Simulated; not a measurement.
# Simulated STM of Pd(111)-(√3×√3)R30°-La surface alloy, part 2 of 3

What would an STM show on Pd(111)-(√3×√3)R30°-La surface alloy at several biases?

Plane-wave DFT, PBE-D3(BJ), built-in PAW (the session's first sound run).

So far, work function, upper face (eV): step 2 (relaxation) 2.45.

## (3) Images and spectra

This step: plane-wave DFT, PBE-D3(BJ), built-in PAW; Tersoff-Hamann images.

In the Tersoff-Hamann model the current follows the density of the states between the Fermi level and the bias, at the tip's place. That density is a faint tail, so the mesh is dense, empty bands are added and converged tightly, and narrow windows give the spectrum.

input.yaml reads:

```yaml
crystal:
  lattice:
    - [4.7642575497, 0.0, 0.0]
    - [2.3821287749, 4.1259680682, 0.0]
    - [0.0, 0.0, 25.1256776414]
  atoms:
    - { symbol: Pd, position: [0.0, 0.0, 0.3382993335] }
    - { symbol: Pd, position: [0.3333333333, 0.3333333333, 0.3382993335] }
    - { symbol: Pd, position: [0.6666666667, 0.6666666667, 0.3382993335] }
    - { symbol: Pd, position: [1.7e-09, 0.6666666667, 0.4276856808] }
    - { symbol: Pd, position: [0.3333333317, 1.7e-09, 0.4276856808] }
    - { symbol: Pd, position: [0.6666666667, 0.3333333317, 0.4276856808] }
    - { symbol: Pd, position: [-0.0033892546, 0.336722588, 0.5181560591] }
    - { symbol: Pd, position: [0.336722588, 0.6666666667, 0.5181560591] }
    - { symbol: Pd, position: [0.6666666667, -0.0033892546, 0.5181560591] }
    - { symbol: Pd, position: [0.0, 0.0, 0.606575468] }
    - { symbol: Pd, position: [0.3333333333, 0.3333333333, 0.606575468] }
    - { symbol: La, position: [0.6666666667, 0.6666666667, 0.6357228021] }
kpoints:
  mp_grid: { grid: [18, 18, 1] }
hamiltonian:
  xc: pbe
  dispersion: d3bj
scf:
  occupations: { method: fermi_dirac, width: 0.05 }
  convergence: { dr2_threshold: 1.0e-09 }
  n_extra_bands: 25
efield:
  axis: 3
  dipole_correction: true
  ramp_position: 0.97
  ramp_width: 0.06
output:
  band_densities:
    - { e_range: [-0.05, 0] }
    - { e_range: [-0.4, 0] }
    - { e_range: [-1.2, 0] }
    - { e_range: [0, 0.05] }
    - { e_range: [0, 0.4] }
    - { e_range: [0, 1.2] }
    - { e_range: [-2.0, -1.8] }
    - { e_range: [-1.8, -1.6] }
    - { e_range: [-1.6, -1.4] }
    - { e_range: [-1.4, -1.2] }
    - { e_range: [-1.2, -1.0] }
    - { e_range: [-1.0, -0.8] }
    - { e_range: [-0.8, -0.6] }
    - { e_range: [-0.6, -0.4] }
    - { e_range: [-0.4, -0.2] }
    - { e_range: [-0.2, 0.0] }
    - { e_range: [0.0, 0.2] }
    - { e_range: [0.2, 0.4] }
    - { e_range: [0.4, 0.6] }
    - { e_range: [0.6, 0.8] }
    - { e_range: [0.8, 1.0] }
    - { e_range: [1.0, 1.2] }
    - { e_range: [1.2, 1.4] }
    - { e_range: [1.4, 1.6] }
    - { e_range: [1.6, 1.8] }
    - { e_range: [1.8, 2.0] }
  band_residual_tolerance: 0.0001
  dos: { projected: true, e_range: [-5, 4] }
  write_potential: true
  write_density: true
  volumetric_format: npy
```

On the command line:

```console
dft run input.yaml --threads 4 --pin off --max-ram 6144MiB --backend cpu --events-out ev --progress --plain --runs-dir out
```

Numbers of over 12 decimals in the logs are rounded to 6 here.

Output:

```text
La: projections on atomic orbitals take those of the free atom [Kr 4d10] 4f0 5s2 5p6 5d1 6s2, of charge +0.00 (hamiltonian.pseudopotentials.projection_atoms); the dataset's partial waves leave at most 1.9e-5 of an orbital's norm unspanned inside its sphere
[...]
Crystal: 12 atoms, lattice volume = 493.900 Å³
Basis set: ecut = 420 eV, 9497 PW (Γ)
Bands: 130, of which v1, the nominal top of the filled ones, is band 105 counted from 1 (104 counted from 0)
Symmetry: 6 space group operations
[...]
k-points: 37 of 324 (time reversal used)
[...]
SCF iter   1: F=—  HF=-82957.466569 eV  |F-HF|=—  |Δ(HF+E_count)|=         —  Δρ=8.49e-3  dr2=2.95e0  ethr=1.77e-3  p=0.294 e·Å  D=1.08e-1 V/Å  ΔV_dip=-2.71 eV  dr2_dipole=5.31e-1  V_vac-E_F(+/−)=2.33/5.03 eV  ⟨swp⟩=7.3  Hψ=18508  notcnv=0  defer=316
[...]
SCF iter  14: F=-82957.378065 eV  HF=-82957.378065 eV  |F-HF|=2.04e-10  |Δ(HF+E_count)|=  4.37e-10  Δρ=2.07e-7  dr2=4.34e-10  ethr=1.00e-12  p=0.307 e·Å  D=1.12e-1 V/Å  ΔV_dip=-2.83 eV  dr2_dipole=4.99e-12  V_vac-E_F(+/−)=2.45/5.28 eV  ⟨swp⟩=19.2  Hψ=18616  notcnv=0
SCF 1 converged in 14 iterations: F = -82957.378065 eV  dr2 = 4.34e-10
[...]
WARN: The output density's exchange-correlation potential varies sharply where the density is thin. Do not read a vacuum level from v_tot or v_xc, or from such a field of the output density. On a cell that repeats whose density bears no net charge and no dipole along the vacuum's axis use v_es (v_loc + v_h of the components); under efield.dipole_correction with no amplitude use v_es + v_field, which holds any externa [...]
SCF converged after 14 iterations
Free energy (F): -82957.378065 eV
[...]
Internal energy: -82957.211730 eV  (E = F + TS)
E sigma→0 (E₀):  -82957.294897 eV
Entropy (-TS):   -0.166335 eV (-13.861 meV/atom)
Fermi energy:    5.065376 eV
Dipole field:    D = 0.112435 V/Å  (p = 0.306889 e·Å, saw-weighted, corrected)
Work function:   Φ+ = 2.4507 eV   Φ− = 5.2757 eV
[...]
--- Band table (eV; the first three rows and the last of 37) ---
  k-point 0: bands = [... 101 lower, 4.7067, 4.7422, 4.8315, 4.8315, 4.9326, 4.9326, 6.1245, 6.1782, ... 21 higher]
  k-point 1: bands = [... 101 lower, 4.7182, 4.7327, 4.8500, 4.8782, 4.8925, 4.9394, 6.1488, 6.3120, ... 21 higher]
  k-point 2: bands = [... 101 lower, 4.6995, 4.7368, 4.8958, 4.9277, 4.9909, 5.1203, 6.2136, 6.2194, ... 21 higher]
  k-point 36: bands = [... 101 lower, 4.6711, 4.6928, 4.8995, 4.8995, 4.9905, 4.9905, 5.0211, 5.1298, ... 21 higher]
--- Band densities, each state counted as filled ---
  window                                       electrons  max residual (eV)  cut levels
  e_range: [-0.05, 0]                           1.012346             4.1e-6           0
  e_range: [-0.4, 0]                            9.598765             4.1e-6           0
  e_range: [-1.2, 0]                           26.203704             4.1e-6           0
  e_range: [0, 0.05]                            1.074074             5.4e-6           0
  e_range: [0, 0.4]                             4.104938             1.9e-5           0
  e_range: [0, 1.2]                             8.401235             3.4e-5           0
  e_range: [-2, -1.8]                           3.993827             2.2e-6           0
  e_range: [-1.8, -1.6]                         5.154321             1.8e-6           0
  e_range: [-1.6, -1.4]                         4.179012             1.6e-6           0
  e_range: [-1.4, -1.2]                         4.327160             1.5e-6           0
  e_range: [-1.2, -1]                           4.962963             1.5e-6           0
  e_range: [-1, -0.8]                           3.814815             1.5e-6           0
  e_range: [-0.8, -0.6]                         3.660494             2.2e-6           0
  e_range: [-0.6, -0.4]                         4.166667             2.4e-6           0
  e_range: [-0.4, -0.2]                         5.191358             2.5e-6           0
  e_range: [-0.2, 0]                            4.407407             4.1e-6           0
  e_range: [0, 0.2]                             3.419753             1.7e-5           0
  e_range: [0.2, 0.4]                           0.685185             1.9e-5           0
  e_range: [0.4, 0.6]                           0.740741             2.1e-5           0
  e_range: [0.6, 0.8]                           1.240741             3.3e-5           0
  e_range: [0.8, 1]                             1.037037             3.0e-5           0
  e_range: [1, 1.2]                             1.277778             3.4e-5           0
  e_range: [1.2, 1.4]                           1.086420             2.8e-5           0
  e_range: [1.4, 1.6]                           1.388889             3.2e-5           0
  e_range: [1.6, 1.8]                           1.012346             2.6e-5           0
  e_range: [1.8, 2]                             1.635802             3.5e-5           0
```

Wall time 2.1 min (4 threads of Arm Neoverse V1, shared host); peak memory 3 GiB; 8.2 min of CPU time.

The column dr2 measures how far the density is from self-consistency, as an energy; F and HF (Harris–Foulkes) agree once it is small.

Numbers from this step:

- energy at zero smearing: -82957.2949 eV
- work function, upper face: 2.451 eV
- work function, lower face: 5.276 eV
- dipole along the normal: 0.3069 e·Å
- decay constant at -0.05 V: 0.7947 Å⁻¹
- decay constant at -0.4 V: 0.8169 Å⁻¹
- decay constant at -1.2 V: 0.8690 Å⁻¹
- decay constant at +0.05 V: 0.8526 Å⁻¹
- decay constant at +0.4 V: 0.7976 Å⁻¹
- decay constant at +1.2 V: 0.5472 Å⁻¹
- step between the vacuum levels: -2.825 eV

Tip height over the top atom over a1 and a2. Constant current at the density 7.814e-05 e/Å^3, sample bias +0.05 V.

Ten even steps from '0' (2.11 Å) to '9' (2.60 Å):
```
9999876666677899
9999876544456789
9999876533345678
8999876531123567
7899887542001356
7889887643101346
7889988764312346
7889998876433446
7889999887655556
7889999988766667
8889999998877777
8889999999888888
9999999999999999
9999888888899999
9999888888889999
9999877777788999
```
Columns: a1 from 0 to 0.938; rows upwards: a2 from 0 to 0.938.

Tip height over the top atom over a1 and a2. Constant current at the density 4.988e-04 e/Å^3, sample bias +0.4 V.

Ten even steps from '0' (2.06 Å) to '9' (2.61 Å):
```
9999877666677899
9999876544456789
9999876532235678
8999876531013567
8899887531001357
7899987642000246
7889998764211246
7899999876433346
7899999987655556
7899999998776667
8899999998887777
8899999999988888
9999999999999999
9999989999999999
9999888888889999
9999887777788999
```
Columns: a1 from 0 to 0.938; rows upwards: a2 from 0 to 0.938.

Tip height over the top atom over a1 and a2. Constant current at the density 5.257e-03 e/Å^3, sample bias +1.2 V.

Ten even steps from '0' (2.39 Å) to '9' (2.59 Å):
```
9997642211234679
8987642100012467
7887642000001246
6777642100000024
4677653100000012
4567754200000002
3577775310000001
3578887531000001
3578998753210112
4578999875422223
5578999987544444
6677899987666666
7777788887777777
8877677777777889
9987655555567899
9987644333456789
```
Columns: a1 from 0 to 0.938; rows upwards: a2 from 0 to 0.938.

Tip height over the top atom over a1 and a2. Constant current at the density 4.141e-05 e/Å^3, sample bias -0.4 V.

Ten even steps from '0' (3.88 Å) to '9' (4.05 Å):
```
9998765444556789
9998765332345678
8998764321123467
7898865310001356
7888875420000235
6789876531000134
6789987642100124
5789998754321234
6789999876433345
6789999987655455
7789999998776666
8889999999887777
8889999999988888
9998888888889999
9998877777788999
9998776656678899
```
Columns: a1 from 0 to 0.938; rows upwards: a2 from 0 to 0.938.

Density over a1 and a2. Constant height 4 Å over the top atom, sample bias -1.2 V.

Values in units of 1e-4 e/Å³, 16 rows by 16 columns:
```
1.1 1.1 1.1 1.1 1.0 1.0 1.0 1.0 1.0 1.0 1.0 1.0 1.0 1.0 1.1 1.1
1.1 1.1 1.1 1.1 1.0 1.0 1.0 0.9 0.9 0.9 0.9 0.9 1.0 1.0 1.0 1.1
1.1 1.1 1.1 1.1 1.0 1.0 1.0 0.9 0.9 0.9 0.9 0.9 0.9 1.0 1.0 1.0
1.1 1.1 1.1 1.1 1.1 1.0 1.0 0.9 0.9 0.9 0.9 0.9 0.9 0.9 1.0 1.0
1.0 1.1 1.1 1.1 1.1 1.0 1.0 0.9 0.9 0.9 0.9 0.9 0.9 0.9 0.9 1.0
1.0 1.0 1.1 1.1 1.1 1.1 1.0 1.0 0.9 0.9 0.9 0.9 0.9 0.9 0.9 1.0
1.0 1.0 1.1 1.1 1.1 1.1 1.0 1.0 1.0 0.9 0.9 0.9 0.9 0.9 0.9 1.0
1.0 1.0 1.1 1.1 1.1 1.1 1.1 1.0 1.0 1.0 0.9 0.9 0.9 0.9 0.9 1.0
1.0 1.0 1.1 1.1 1.1 1.1 1.1 1.1 1.0 1.0 1.0 0.9 0.9 0.9 0.9 1.0
1.0 1.0 1.1 1.1 1.1 1.1 1.1 1.1 1.1 1.0 1.0 1.0 1.0 1.0 1.0 1.0
1.0 1.1 1.1 1.1 1.1 1.1 1.1 1.1 1.1 1.1 1.0 1.0 1.0 1.0 1.0 1.0
1.1 1.1 1.1 1.1 1.1 1.1 1.1 1.1 1.1 1.1 1.1 1.1 1.1 1.0 1.0 1.0
1.1 1.1 1.1 1.1 1.1 1.1 1.1 1.1 1.1 1.1 1.1 1.1 1.1 1.1 1.1 1.1
1.1 1.1 1.1 1.1 1.1 1.1 1.1 1.1 1.1 1.1 1.1 1.1 1.1 1.1 1.1 1.1
1.1 1.1 1.1 1.1 1.1 1.0 1.0 1.0 1.0 1.0 1.1 1.1 1.1 1.1 1.1 1.1
1.1 1.1 1.1 1.1 1.1 1.0 1.0 1.0 1.0 1.0 1.0 1.0 1.1 1.1 1.1 1.1
```
Columns: a1 from 0 to 0.938; rows upwards: a2 from 0 to 0.938.

Table of local density of states 4 A over the top atom by energy, zero at the Fermi level; values in e/(Å³ eV):

| energy (eV) | mean over the cell | over La (atom 12) | over Pd (atom 10) |
| --- | --- | --- | --- |
| -1.90 | 3.2e-5 | 2.6e-5 | 3.5e-5 |
| -1.70 | 2.5e-5 | 2.0e-5 | 2.8e-5 |
| -1.50 | 4.1e-5 | 3.0e-5 | 4.6e-5 |
| -1.30 | 5.2e-5 | 4.4e-5 | 5.6e-5 |
| -1.10 | 5.5e-5 | 4.2e-5 | 6.2e-5 |
| -0.90 | 1.1e-4 | 9.4e-5 | 1.2e-4 |
| -0.70 | 5.9e-5 | 5.5e-5 | 6.1e-5 |
| -0.50 | 7.9e-5 | 6.2e-5 | 8.7e-5 |
| -0.30 | 8.0e-5 | 7.2e-5 | 8.6e-5 |
| -0.10 | 1.3e-4 | 1.0e-4 | 1.4e-4 |
| -0.03 | 2.5e-4 | 2.0e-4 | 2.8e-4 |
| 0.03 | 1.4e-4 | 1.2e-4 | 1.5e-4 |
| 0.10 | 1.6e-4 | 1.3e-4 | 1.7e-4 |
| 0.30 | 9.5e-5 | 8.6e-5 | 1.0e-4 |
| 0.50 | 1.9e-4 | 1.3e-4 | 2.3e-4 |
| 0.70 | 2.5e-4 | 1.3e-4 | 3.1e-4 |
| 0.90 | 5.3e-4 | 4.4e-4 | 5.8e-4 |
| 1.10 | 0.00419 | 0.00422 | 0.00420 |
| 1.30 | 0.00640 | 0.00722 | 0.00605 |
| 1.50 | 0.00513 | 0.00652 | 0.00451 |
| 1.70 | 0.00187 | 0.00212 | 0.00175 |
| 1.90 | 0.00370 | 0.00447 | 0.00335 |

States from -1.2 to 0 eV. Table of planar mean of the window's density by height over the top atom:

| height over the top atom (Å) | planar mean of the window's density (e/Å³) |
| --- | --- |
| 1.50 | 0.00605 |
| 1.75 | 0.00413 |
| 2.00 | 0.00281 |
| 2.25 | 0.00190 |
| 2.50 | 0.00128 |
| 2.75 | 8.5e-4 |
| 3.00 | 5.6e-4 |
| 3.25 | 3.7e-4 |
| 3.50 | 2.4e-4 |
| 3.75 | 1.6e-4 |
| 4.00 | 1.0e-4 |
| 4.25 | 6.6e-5 |
| 4.50 | 4.3e-5 |
| 4.75 | 2.7e-5 |
| 5.00 | 1.7e-5 |
| 5.25 | 1.1e-5 |
| 5.50 | 7.0e-6 |
| 5.75 | 4.4e-6 |
| 6.00 | 2.8e-6 |
| 6.25 | 1.7e-6 |
| 6.50 | 1.1e-6 |
| 6.75 | 6.9e-7 |
| 7.00 | 4.3e-7 |
| 7.25 | 2.7e-7 |

Projected DOS per atom over height of the atomic layer and energy from the Fermi level. Layers: Pd3 Pd3 Pd3 Pd2 La from below.

Ten even steps from '_' (0.0 states/eV) to '@' (24.4 states/eV), each cell a mean:
```
__________
________..
________..
________@@
________--
________..
__________
__________
__________
__________
....______
__________
__________
__________
__________
..____..__
__..__..__
__________
__________
______..__
______..__
__________
```
Columns: height of the atomic layer (Å) from 8.5 to 16.0 (not evenly spaced); rows upwards: energy from the Fermi level (eV) from -4.97 to 3.92.

Band density in the ca plane at fractional y = 0.667, with atoms of Pd and La within 0.2 Å of it.

Values in Å⁻³, 7 rows by 16 columns, each cell a mean:
```
0.002 0.002 0.021 0.042 0.003 0.001 0.000 0.001 0.001 0.001 0.000 0.000 0.000 0.000 0.000 0.000
0.018 0.026 0.002 0.004 0.000 0.000 0.000 0.001 0.002 0.001 0.000 0.000 0.000 0.000 0.000 0.000
0.033 0.033 0.001 0.000 0.000 0.001 0.001 0.001 0.002 0.001 0.000 0.000 0.000 0.000 0.000 0.000
0.008 0.005 0.000 0.000 0.002 0.017 0.004 0.001 0.001 0.001 0.000 0.000 0.000 0.000 0.000 0.000
0.001 0.000 0.000 0.000 0.004 0.037 0.007 0.001 0.001 0.001 0.000 0.000 0.000 0.000 0.000 0.000
0.001 0.000 0.002 0.012 0.002 0.017 0.003 0.000 0.001 0.001 0.000 0.000 0.000 0.000 0.000 0.000
0.000 0.000 0.026 0.064 0.006 0.001 0.001 0.001 0.001 0.001 0.000 0.000 0.000 0.000 0.000 0.000
```
Columns run along c (16.0 Å, from fractional 0.30 to 0.94 of the cell), rows up along a (4.8 Å). Atoms in or near the plane, at fractional coordinates: Pd at (0.34, 0.67), Pd at (0.43, 0.00), Pd at (0.52, 0.34), La at (0.64, 0.67).

Band density in the ca plane at fractional y = 0.667, with atoms of Pd and La within 0.2 Å of it.

Ten steps, logarithmic in the rise over the least value, from '0' (0.00 Å⁻³) to '9' (0.72 Å⁻³), each cell a mean:
```
11111158998410000000111110000000000000000000
34553136876310110000001111000000000000000000
57886313442100110000011121000000000000000000
79999511110000000000012222000000000000000000
79999510000000110000012222000000000000000000
67886410111001332111011222000000000000000000
34553101111014675321111111000000000000000000
12221000110036887531110110000000000000000000
11110000000036887531111110000000000000000000
11111001232125787521001111000000000000000000
11111024565313564310001111000000000000000000
11111147898411222100011111000000000000000000
10000158998520000000111111000000000000000000
```
Columns run along c (16.0 Å, from fractional 0.30 to 0.94 of the cell), rows up along a (4.8 Å). Atoms in or near the plane, at fractional coordinates: Pd at (0.34, 0.67), Pd at (0.43, 0.00), Pd at (0.52, 0.34), La at (0.64, 0.67).

Band density in the ca plane at fractional y = 0.667, with atoms of Pd and La within 0.2 Å of it.

Ten steps, logarithmic in the rise over the least value, from '0' (0.0 Å⁻³) to '9' (1.7 Å⁻³), each cell a mean:
```
22211258998521111111111111000000000000000000
34543236776311111111111111000000000000000000
57886313443211111111112222100000000000000000
69998511111000111111122332100000000000000000
79998510111001111111122332100000000000000000
57887411111012343211112222100000000000000000
34554201111125776421111111000000000000000000
22221101111137998532111111000000000000000000
11111001110147998632111111000000000000000000
22211012322136888531111111100000000000000000
22221125665214666421011111100000000000000000
12211147887411233211111211100000000000000000
11111258998521111101111111100000000000000000
```
Columns run along c (16.0 Å, from fractional 0.30 to 0.94 of the cell), rows up along a (4.8 Å). Atoms in or near the plane, at fractional coordinates: Pd at (0.34, 0.67), Pd at (0.43, 0.00), Pd at (0.52, 0.34), La at (0.64, 0.67).

By hand: a state at energy E under a flat barrier decays with κ = 0.512 √(barrier in eV) Å⁻¹. For the window at +0.05 V the mean barrier is 2.45 − (+0.03) = 2.43 eV, so κ = 0.80 Å⁻¹ for states at the zone centre; the fit gives 0.85 Å⁻¹. It is larger, as for states with momentum along the surface, which decay faster.

Over the biases and setpoints the corrugation runs from 0.078 to 1.2 Å.

[end of part 2 of 3]

[Logs are printed without paths, hosts, clocks, repeated set-up lines and the standing remarks that a program may print on its own settings, such as how far it seeks lower states.]

[Hosts, paths, dates, database ids (printed as entryN), source tags and the programs' standing remarks are cut or masked in the printed files.]
